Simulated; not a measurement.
# YbInCu4 (F-43m): electron–phonon coupling and resistivity, part 2 of 3

Question: is the lattice of YbInCu4 (F-43m) stable, and if so, what are its coupling constant and resistivity?

DFT PBEsol, scalar-relativistic, plane waves, PAW; PAW set soft_1.

So far. Step 2 (Relaxing cell and atoms): The largest force is now 1.7e-5 eV/Å and the largest stress component 0.0020 GPa. Step 3 (Relaxing tightly for phonons): The largest force is now 3.3e-4 eV/Å and the largest stress component 0.0017 GPa, small enough for phonons. The relaxed cell has a = 7.104 Å (conventional setting).

**4. Lattice stability: q 2×2×2, k 4×4×4**

Before any scattering is computed, the phonons show whether the structure is a minimum.

input.yaml

```yaml
crystal:
  lattice:
    - [0.0, 3.5520722312, 3.5520722312]
    - [3.5520722312, 0.0, 3.5520722312]
    - [3.5520722312, 3.5520722312, 0.0]
  atoms:
    - { symbol: Yb, position: [0.25, 0.25, 0.25] }
    - { symbol: In, position: [0.0, 0.0, 0.0] }
    - { symbol: Cu, position: [0.6254877182, 0.6254877182, 0.6254877182] }
    - { symbol: Cu, position: [0.1235368455, 0.6254877182, 0.6254877182] }
    - { symbol: Cu, position: [0.6254877182, 0.6254877182, 0.1235368455] }
    - { symbol: Cu, position: [0.6254877182, 0.1235368455, 0.6254877182] }
kpoints:
  mp_grid: { grid: [4, 4, 4] }
hamiltonian:
  xc: pbesol
  pseudopotentials: { kind: paw, paw: { folder: soft_1 }, xc_functional: pbe }
scf:
  occupations: { method: methfessel_paxton, width: 0.2 }
output:
  eigenvalues: true
phonons:
  method: dfpt
  qmesh: [2, 2, 2]
  temperatures: { t_max: 1000, t_step: 50 }
  qpath:
    path:
      - [[0.0, 0.0, 0.0], [-0.5, -0.5, 0.0], [-0.375, -0.375, 0.25]]
      - [[-0.375, 0.0, 0.375], [0.0, 0.0, 0.0], [0.0, 0.0, 0.5], [-0.5, -0.25, 0.25], [-0.5, -0.5, 0.0]]
    npoints: 10
```

Command:

```
> dft run input.yaml --threads 8 --pin off --max-ram 20480MiB --backend cpu --events-out ev --progress --plain --runs-dir out
```

Numbers of over 12 decimals in the logs are rounded to 6 here.

What it wrote:

```text
[...]
Crystal: 6 atoms, lattice volume = 89.635 Å³
Basis set: ecut = 420 eV, 1807 PW (Γ), exchange–correlation on 72×72×72 points (8 copies of the dense FFT grid, shifted against one another)
Bands: 68, of which v1, the nominal top of the filled ones, is band 57 counted from 1 (56 counted from 0)
Symmetry: 24 space group operations
k-points: 8 of 64 (time reversal used)
[...]
SCF iter   1: F=—  HF=-45567.364879 eV  |F-HF|=—  |Δ(HF+E_count)|=         —  Δρ=3.54e-1  dr2=8.06e1  ethr=3.10e-3  ⟨swp⟩=5.8  Hψ=2286  notcnv=0
[...]
SCF iter  20: F=-45558.743626 eV  HF=-45558.743626 eV  |F-HF|=7.28e-12  |Δ(HF+E_count)|=  2.91e-11  S|Δr|=    0.00e0  Δρ=2.54e-8  dr2=6.57e-13  ethr=1.00e-12  ⟨swp⟩=6.1  Hψ=2551  notcnv=0
SCF 1 converged in 20 iterations: F = -45558.743626 eV  dr2 = 6.57e-13
[...]
phonons: the bands overlap, so this run is a metal and interpolates without the dipole-dipole term. If the crystal is really an insulator or semiconductor, its LO-TO splitting is missing
NSCF: frozen V_eff on 8 k-points
[...]
DFPT response loops at q = (0, 0, 0) (fractional): preconditioner auto → Kerker (q_TF=auto, 2.836 Å⁻¹) (partly filled bands, converged f_vac=0.000); β = 1.00, the filter's whole step (`scf.mixing.beta` (0.50) is not read by the response loops under this deck's `scf.mixing.preconditioner`; to damp them name `kerker` or `kerker_dos`, under which they read `scf.mixing.beta`, and type it under 1.00, their step now; both keys bind the ground state too); Broyden in place of MSR1
[...]
SCF converged after 20 iterations
Stability not checked: this state was not tested for a lower state beside it, because cold or Methfessel-Paxton smearing, or corrected tetrahedra, fill the levels in a way that the test cannot read (fill_not_monotonic; see scf.lower_state_search)
Free energy (F): -45558.743626 eV
[...]
Internal energy: -45558.839009 eV  (E = F + TS)
E sigma→0 (E₀):  -45558.767472 eV
Entropy (-TS):   0.095383 eV (15.897 meV/atom)
Fermi energy:    15.803647 eV
[...]
--- Band table (eV; the first three rows and the last of 8) ---
  k-point 0: bands = [... 53 lower, 15.6443, 15.6443, 15.6443, 15.9179, 16.9956, 16.9956, 17.5663, 19.1288, ... 7 higher]
  k-point 1: bands = [... 53 lower, 15.5777, 15.6702, 15.6702, 15.9297, 17.2130, 17.2130, 18.2986, 19.4061, ... 7 higher]
  k-point 2: bands = [... 53 lower, 15.5851, 15.7948, 15.7948, 15.9310, 17.5426, 17.5867, 17.5867, 18.8836, ... 7 higher]
  k-point 7: bands = [... 53 lower, 15.5749, 15.5811, 15.6071, 16.5760, 17.8013, 18.2860, 18.4283, 19.4336, ... 7 higher]
--- Phonons (Γ-DFPT): 3 representative perturbations + reference (Σ response iterations 12) ---
  ASR residual: 2.556e-5 → 0.000e0 eV/Å²; symmetrization residual: 2.693e-6 eV/Å²
  ASR residual per site (eV/Å²): 2.56e-5 4.20e-6 8.25e-6 8.25e-6 8.25e-6 8.25e-6
  Γ frequencies (cm⁻¹): 0.00 0.00 0.00 107.42 107.42 107.42 109.48 109.48 109.48 130.98 130.98 130.98 164.16 164.16 200.16 200.16 200.16 270.76
--- Phonons (arbitrary-q DFPT): 3 irreducible q on the 2×2×2 mesh ---
  q = [0.0000, 0.0000, 0.0000] (star 1, of the zone-centre solve; hermiticity 7.65e-7, symmetrization 7.45e-12): -0.00 0.00 0.00 107.42 107.42 107.42 109.48 109.48 109.48 130.98 130.98 130.98 164.16 164.16 200.16 200.16 200.16 270.76
  q = [0.0000, 0.0000, -0.5000] (star 4, 5 solved perturbations in 132 linear systems a pass and spin channel, the states on 36 of 64 k-point pairs; hermiticity 1.54e-6, symmetrization 3.79e-12): 66.70 66.70 82.70 82.70 89.30 104.72 128.59 128.59 131.27 142.26 142.26 147.21 147.21 152.98 190.27 191.39 191.39 250.71
[...]
sum rule: each row above includes the acoustic sum rule's correction from the zone centre's row sums; it moved no ω² by more than (0.21 cm⁻¹)²
  mesh force constants: q→R imaginary residual 1.05e-17; ASR residual 2.556e-5 → 0.000e0 eV/Å²; symmetrization residual 3.553e-15 eV/Å²
  interpolated dispersion: 62 rows × 18 modes
  density of states and harmonic sums: on the 16×16×16 q-mesh, interpolated from the force constants of a 2×2×2 supercell (no non-analytic term)
  largest difference from the sums on the solved wave vectors: F 9.41e-2 eV, S 1.26e-4 and C_V 3.23e-5 eV/K
  zero-point energy: 0.150752 eV/cell   skipped modes (ω ≤ 0): 3   left out of the sums: 4.07e-5 of the cell's modes: C_V's classical limit lies that fraction below 3 k_B per atom; for a crystal, a wire or a layer, F and S can be off by more, and a phonons.interpolated_qmesh denser along its periods is the remedy for the sampling
```

Wall time 68 s (8 threads of Arm Neoverse V1, shared host); peak memory 1.2 GiB; 8.1 min of CPU time.

The column dr2 measures how far the density is from self-consistency, as an energy; F and HF (Harris–Foulkes) agree once it is small.

This step gave:

* zero point energy: 0.1508 eV/cell
* share of imaginary modes in the plain interpolation between solved wavevectors: 0
* highest frequency, solved or plainly interpolated: 270.8 cm⁻¹
* Debye temperature (second moment): 266 K

Solved on the 2×2×2 mesh alone; all other wavevectors are interpolated. The phonon branches at the labelled points (cm⁻¹):

```csv
point,branch 1,branch 2,branch 3,branch 4,branch 15,branch 16,branch 17,branch 18
Γ,0,0,0,107,200,200,200,271
halfway,52,52,84,98,191,191,203,258
X,74,74,90,90,167,167,224,226
halfway,73,73,90,93,168,171,223,227
U,72,72,91,92,173,176,216,233
jump to K,72,72,91,92,173,176,216,233
halfway,47,55,87,101,191,192,200,258
Γ,0,0,0,107,200,200,200,271
halfway,42,42,78,99,196,196,198,262
L,67,67,83,83,190,191,191,251
halfway,68,71,86,92,182,184,205,243
W,70,75,92,103,170,179,223,226
halfway,72,74,92,95,168,174,224,226
X,74,74,90,90,167,167,224,226
```

Among the solved wavevectors the lowest mode, translations apart, is 66.7 cm⁻¹, so these are real on this k mesh.

**5. Resistivity: q 2×2×2, k 4×4×4, scattering 8×8×8**

The cheapest meshes give a first estimate and the cost of a run.

Changes to input.yaml since step 4:

```diff
@@ -30 +30,6 @@
     npoints: 10
+  electrical_resistivity:
+    mesh: [8, 8, 8]
+    temperatures: [20.0, 50.0, 80.0, 100.0, 150.0, 200.0, 273.0, 300.0, 400.0, 500.0, 600.0, 800.0]
+  superconductivity: { mesh: [8, 8, 8], eliashberg_equations: false }
+  electron_occupations: "off"
```

What it wrote:

```text
[...]
Crystal: 6 atoms, lattice volume = 89.635 Å³
Basis set: ecut = 420 eV, 1807 PW (Γ), exchange–correlation on 72×72×72 points (8 copies of the dense FFT grid, shifted against one another)
Bands: 68, of which v1, the nominal top of the filled ones, is band 57 counted from 1 (56 counted from 0)
Symmetry: 24 space group operations
k-points: 8 of 64 (time reversal used)
[...]
SCF iter   1: F=—  HF=-45567.364879 eV  |F-HF|=—  |Δ(HF+E_count)|=         —  Δρ=3.54e-1  dr2=8.06e1  ethr=3.10e-3  ⟨swp⟩=5.8  Hψ=2286  notcnv=0
[...]
SCF iter  20: F=-45558.743626 eV  HF=-45558.743626 eV  |F-HF|=7.28e-12  |Δ(HF+E_count)|=  2.91e-11  S|Δr|=    0.00e0  Δρ=2.54e-8  dr2=6.57e-13  ethr=1.00e-12  ⟨swp⟩=6.1  Hψ=2551  notcnv=0
SCF 1 converged in 20 iterations: F = -45558.743626 eV  dr2 = 6.57e-13
[...]
SCF iter   1: F=—  HF=-45567.364879 eV  |F-HF|=—  |Δ(HF+E_count)|=         —  Δρ=3.54e-1  dr2=8.06e1  ethr=3.10e-3  ⟨swp⟩=5.8  Hψ=2286  notcnv=0
[...]
SCF iter  20: F=-45558.743626 eV  HF=-45558.743626 eV  |F-HF|=7.28e-12  |Δ(HF+E_count)|=  7.28e-12  S|Δr|=    0.00e0  Δρ=2.53e-8  dr2=6.47e-13  ethr=1.00e-12  ⟨swp⟩=3.0  Hψ=1385  notcnv=0
SCF 2 converged in 20 iterations: F = -45558.743626 eV  dr2 = 6.47e-13
[...]
SCF converged after 20 iterations
[...]
Free energy (F): -45558.743626 eV
[...]
Internal energy: -45558.839009 eV  (E = F + TS)
E sigma→0 (E₀):  -45558.767472 eV
Entropy (-TS):   0.095383 eV (15.897 meV/atom)
Fermi energy:    15.803647 eV
[...]
--- Band table (eV; the first three rows and the last of 8) ---
  k-point 0: bands = [... 53 lower, 15.6443, 15.6443, 15.6443, 15.9179, 16.9956, 16.9956, 17.5663, 19.1288, ... 7 higher]
  k-point 1: bands = [... 53 lower, 15.5777, 15.6702, 15.6702, 15.9297, 17.2130, 17.2130, 18.2986, 19.4061, ... 7 higher]
  k-point 2: bands = [... 53 lower, 15.5851, 15.7948, 15.7948, 15.9310, 17.5426, 17.5867, 17.5867, 18.8836, ... 7 higher]
  k-point 7: bands = [... 53 lower, 15.5749, 15.5811, 15.6071, 16.5760, 17.8013, 18.2860, 18.4283, 19.4336, ... 7 higher]
[...]
ASR residual: 1.951e-5 → 0.000e0 eV/Å²; symmetrization residual: 1.670e-7 eV/Å²
  ASR residual per site (eV/Å²): 1.95e-5 1.79e-6 7.82e-6 7.82e-6 7.82e-6 7.82e-6
[...]
--- Phonons (arbitrary-q DFPT): 3 irreducible q on the 2×2×2 mesh ---
[...]
interpolated dispersion: 62 rows × 18 modes
[...]
--- Electrical resistivity: potentials and phonons of a 2×2×2 supercell ---
  scattering by harmonic phonons alone, with no dipole-dipole term; scattering by other electrons, impurities, surfaces and spin disorder is left out, and so is spin–orbit coupling
  the resistivity is that of a variational response, whose dependence on the energy is improved iteratively
  at the Fermi level of each mesh (of a tensor a third of its trace):
           mesh   spin    states/(eV spin)  plasma energy (eV)         λ      λ_tr    ħω_log (meV)
          8×8×8                     1.6111              3.3521    0.1607    0.1905          13.206
          4×4×4                     1.3593              1.5607    0.0583    0.0727          13.488
  resistivity on the deck's mesh, µΩ·cm:
     T (K)       trace/3  mesh converged            xx            yy            zz    lowest order   relaxation time
     20.00     6.6242e-2              no     6.6242e-2     6.6242e-2     6.6242e-2       1.0817e-1         6.6313e-2
     50.00      1.4340e0              no      1.4340e0      1.4340e0      1.4340e0        1.7386e0          1.3917e0
     80.00      3.8095e0              no      3.8095e0      3.8095e0      3.8095e0        4.2855e0          3.7129e0
    100.00      5.4651e0              no      5.4651e0      5.4651e0      5.4651e0        6.0492e0          5.3382e0
    150.00      9.5196e0              no      9.5196e0      9.5196e0      9.5196e0        1.0381e1          9.3241e0
    200.00      1.3449e1              no      1.3449e1      1.3449e1      1.3449e1        1.4580e1          1.3186e1
    273.00      1.8972e1              no      1.8972e1      1.8972e1      1.8972e1        2.0556e1          1.8614e1
    300.00      2.0992e1              no      2.0992e1      2.0992e1      2.0992e1        2.2744e1          2.0597e1
    400.00      2.8350e1              no      2.8350e1      2.8350e1      2.8350e1        3.0855e1          2.7820e1
    500.00      3.5712e1              no      3.5712e1      3.5712e1      3.5712e1        3.9126e1          3.5049e1
    600.00      4.3290e1              no      4.3290e1      4.3290e1      4.3290e1        4.7624e1          4.2492e1
    800.00      5.8749e1              no      5.8749e1      5.8749e1      5.8749e1        6.5258e1          5.7704e1
  mean free path at 20 K (of a tensor a third of its trace): 3192 nm by what each carries, 2568 by the Fermi surface alone
  Hall coefficient in a weak field at 20 K (a third of the trace): -2.209e-10 m³/C (how far it moves between the two finest meshes is not known); by each state's relaxation time: -2.236e-10 m³/C; by a constant relaxation time: -1.977e-10 m³/C
[...]
the resistivity times a path that all electrons share, by the Fermi surface of the deck's mesh alone (a third of the trace): 1.701e-15 Ω·m²
  not converged in the mesh (λ; λ_tr; the resistivity at 20 K by 124.31 %; the resistivity at 50 K by 189.64 %; the resistivity at 80 K by 203.91 %; the resistivity at 100 K by 211.50 %; the resistivity at 150 K by 200.46 %; the resistivity at 200 K by 200.03 %; the resistivity at 273 K by 176.54 %; the resistivity at 300 K by 176.81 %; the resistivity at 400 K by 159.44 %; the resistivity at 500 K by 151.25 %; the r [...]
  vibrations of 8 cells: unjudged by the run; compare a larger repeat
  the changes of the potential over all sites missed a rigid shift's by 0.00 % (the site terms' by 0.01 %)
  between the force constants' wavevectors the phonons are obtained by Fourier interpolation alone: phonons.electron_occupations is off
--- Superconductivity: potentials and phonons of a 2×2×2 supercell ---
  pairing by harmonic phonons, in the closed forms alone; spin fluctuations are left out, and so is spin–orbit coupling
           mesh         λ    ħω_log (meV)  μ* declared at (meV)
          8×8×8    0.1607          13.206               15.387
          4×4×4    0.0583          13.488               15.542
  λ by the species' shares of the modes' patterns: Yb 0.0363, In 0.0314, Cu 0.0930
  transition temperature on the deck's mesh (K), isotropic and anisotropic, restricted to the Fermi surface (FSR) and over the full bandwidth (FBW), and the last with the density of states resolved in a narrower window:
        μ*   McMillan   Allen–Dynes      iso. FSR      iso. FBW    aniso. FSR    aniso. FBW  narrow window
      0.08      0.000         0.000             -             -             -             -              -
      0.10      0.000         0.000             -             -             -             -              -
      0.12      0.000         0.000             -             -             -             -              -
      0.13      0.000         0.000             -             -             -             -              -
      0.14      0.000         0.000             -             -             -             -              -
      0.16          -             -             -             -             -             -              -
      0.20          -             -             -             -             -             -              -
  not judged without the Eliashberg equations: between neighbouring meshes, the two finest first, λ moves by 63.74 %
  vibrations of 8 cells: unjudged by the run; compare a larger repeat
[...]
```

Elapsed: 2.3 min, on 8 threads; peak memory 1.6 GiB; 15 min of CPU time.

Numbers from this step:

| Quantity | Value |
| --- | --- |
| resistivity at 300 K | 20.99 μΩ cm |
| coupling constant λ | 0.1607 |
| density of states at the Fermi level | 1.611 states/eV a spin and cell |
| log mean phonon energy ħω_log | 13.21 meV |
| transport coupling constant λ_tr | 0.1905, 0.1905, 0.1905 (xx, yy, zz) |
| Drude plasma energy | 3.352, 3.352, 3.352 eV (xx, yy, zz) |
| resistivity times mean free path | 17.01, 17.01, 17.01 × 10⁻¹⁶ Ω m² (xx, yy, zz) |
| second-moment phonon energy ħω₂ | 15.39 meV |

The Eliashberg function α²F has structure finer than the step of the table below, so its rows give means over 1 meV, whole bins alone (the curve runs from 0.131 to 33.4 meV). Peaks (meV: height): α²F 8.5: 0.0915, 10.9: 0.110, 12.7: 0.107, 13.5: 0.101, 15.6: 0.111, 16.1: 0.120, 20.3: 0.0968; α²F tr 10.9: 0.146, 12.7: 0.123, 13.5: 0.12, 15.6: 0.129, 16.1: 0.143, 17.2: 0.112, 20.3: 0.125.

The Eliashberg function α²F by phonon energy; means over each step:

```csv
phonon energy (meV),α²F,α²F tr
1,2.9e-6,2.9e-6
2,1.5e-4,1.4e-4
3,0.00103,9.5e-4
4,0.00289,0.00311
5,0.00586,0.00705
6,0.00982,0.0122
7,0.0174,0.0212
8,0.0470,0.0579
9,0.0505,0.0565
10,0.00945,0.0123
11,0.0828,0.109
12,0.0753,0.0921
13,0.0842,0.0985
14,0.0772,0.0853
15,0.0894,0.104
16,0.0970,0.113
17,0.0688,0.0817
18,0.0576,0.0664
19,0.0614,0.0752
20,0.0739,0.0923
21,0.0168,0.0212
22,0.0281,0.0317
23,0.0346,0.0460
24,0.0220,0.0310
25,0.0355,0.0413
26,0.0247,0.0227
27,0.0149,0.0101
28,0.00327,0.00246
29,0.0144,0.0135
30,0.0176,0.0178
31,0.0156,0.0171
32,0.00826,0.00867
```

Resistivity, by row:

```csv
T (K),ρ_xx (μΩ cm),ρ_yy,ρ_zz,"ρ by Ziman's lowest order, mean","ρ by relaxation times, mean",within 2 % of the coarser mesh
20,0.06624,0.06624,0.06624,0.1082,0.06631,no
50,1.434,1.434,1.434,1.739,1.392,no
80,3.809,3.809,3.809,4.286,3.713,no
100,5.465,5.465,5.465,6.049,5.338,no
150,9.52,9.52,9.52,10.38,9.324,no
200,13.45,13.45,13.45,14.58,13.19,no
273,18.97,18.97,18.97,20.56,18.61,no
300,20.99,20.99,20.99,22.74,20.6,no
400,28.35,28.35,28.35,30.85,27.82,no
500,35.71,35.71,35.71,39.13,35.05,no
600,43.29,43.29,43.29,47.62,42.49,no
800,58.75,58.75,58.75,65.26,57.7,no
```

By its own test the run is not converged in the mesh. λ = 0.161 and 21.0 μΩ cm at 300 K. The run's own test puts 177 % between its two finest meshes on the component of the resistivity at 300 K that moves most, so it is not converged. By the run's own test λ moves by 64 % between its two finest scattering meshes.

**6. Coupling and resistivity: q 2×2×2, k 6×6×6, scattering 8×8×8**

The next rung changes the k mesh of the density and its response.

Changes to input.yaml since step 5:

```diff
@@ -13,3 +13,3 @@
 kpoints:
-  mp_grid: { grid: [4, 4, 4] }
+  mp_grid: { grid: [6, 6, 6] }
 hamiltonian:
@@ -33,3 +33,2 @@
     temperatures: [20.0, 50.0, 80.0, 100.0, 150.0, 200.0, 273.0, 300.0, 400.0, 500.0, 600.0, 800.0]
-  superconductivity: { mesh: [8, 8, 8], eliashberg_equations: false }
-  electron_occupations: "off"
+  superconductivity: { mesh: [8, 8, 8] }
```

What it wrote:

```text
[...]
Crystal: 6 atoms, lattice volume = 89.635 Å³
Basis set: ecut = 420 eV, 1807 PW (Γ), exchange–correlation on 72×72×72 points (8 copies of the dense FFT grid, shifted against one another)
Bands: 68, of which v1, the nominal top of the filled ones, is band 57 counted from 1 (56 counted from 0)
Symmetry: 24 space group operations
k-points: 16 of 216 (time reversal used)
[...]
gaps at the Fermi level over the full bandwidth under μ* = 0.1, 0.030 K: -0.002 to 0.064 meV
  not converged in the mesh (λ): between neighbouring meshes, the two finest first, λ moves by 89.88 % and the anisotropic transition temperature over the full bandwidth at μ* = 0.13 by nothing (neither mesh has one); converged means that the two finest part by at most 2.00 % and 5.00 %
  vibrations of 8 cells: unjudged by the run; compare a larger repeat
[...]
[key lines of the parts left out:]
SCF converged after 19 iterations
Free energy (F): -45558.807067 eV
Fermi energy:    15.972212 eV
```

The job ended after 6.8 min (8 threads; peak memory 6.8 GiB; 50 min of CPU time).

This step gave:

| Quantity | Value |
| --- | --- |
| zero point energy | 0.1532 eV/cell |
| highest frequency, solved or plainly interpolated | 271.8 cm⁻¹ |
| Debye temperature (second moment) | 270 K |
| resistivity at 300 K | 18.86 μΩ cm |
| coupling constant λ | 0.2749 |
| density of states at the Fermi level | 5.366 states/eV a spin and cell |
| log mean phonon energy ħω_log | 12.83 meV |
| transport coupling constant λ_tr | 0.4652, 0.4652, 0.4652 (xx, yy, zz) |
| Drude plasma energy | 3.291, 3.291, 3.291 eV (xx, yy, zz) |
| resistivity times mean free path | 15.63, 15.63, 15.63 × 10⁻¹⁶ Ω m² (xx, yy, zz) |
| second-moment phonon energy ħω₂ | 15.35 meV |

The Eliashberg function α²F has structure finer than the step of the table below, so its rows give means over 1 meV, whole bins alone (the curve runs from 0.132 to 33.6 meV). Peaks (meV: height): α²F 8.8: 0.110, 13.0: 0.325, 14.6: 0.234, 16.5: 0.200, 25.1: 0.496; α²F tr 8.8: 0.274, 12.2: 0.539, 13.0: 0.689, 13.8: 0.385, 14.3: 0.356, 16.5: 0.418, 19.6: 0.217.

The Eliashberg function α²F by phonon energy; means over each step:

```csv
phonon energy (meV),α²F,α²F tr
1,0,2.6e-6
2,7.9e-5,1.4e-4
3,0.00193,0.00114
4,0.0115,0.00405
5,0.0259,0.0103
6,0.0260,0.0190
7,0.0253,0.0353
8,0.0580,0.106
9,0.0723,0.155
10,0.0263,0.0111
11,0.0678,0.139
12,0.146,0.382
13,0.193,0.414
14,0.195,0.292
15,0.179,0.302
16,0.145,0.257
17,0.106,0.181
18,0.0698,0.149
19,0.0533,0.133
20,0.0662,0.176
21,0.0281,0.0696
22,0.0196,0.0574
23,0.0367,0.0834
24,0.0297,0.0492
25,0.201,0.0702
26,0.0499,0.0633
27,0.0161,0.0279
28,0.00236,0.00452
29,0.00752,0.0223
30,0.0125,0.0325
31,0.0201,0.0326
32,0.0152,0.0146
33,0.0330,0.00407
```

By its own test the run is not converged in the mesh. λ = 0.275 and 18.9 μΩ cm at 300 K, against 0.161 and 21.0 in the run with q 2×2×2, k 4×4×4, scattering 8×8×8 (+71.1 % and -10.1 %). The run's own test puts 65 % between its two finest meshes on the component of the resistivity at 300 K that moves most, more than that change; on the next coarser mesh the mean ρ changes by -46.5 % between the two runs, against -10.1 % on the finest. By the run's own test λ moves by 90 % between its two finest scattering meshes.

(Part 2 of 3 ends here.)

[Logs are printed without paths, hosts, clocks, repeated set-up lines and the standing remarks that a program may print on its own settings, such as how far it seeks lower states.]

[Hosts, paths, dates, database ids (printed as entryN), source tags and the programs' standing remarks are cut or masked in the printed files.]
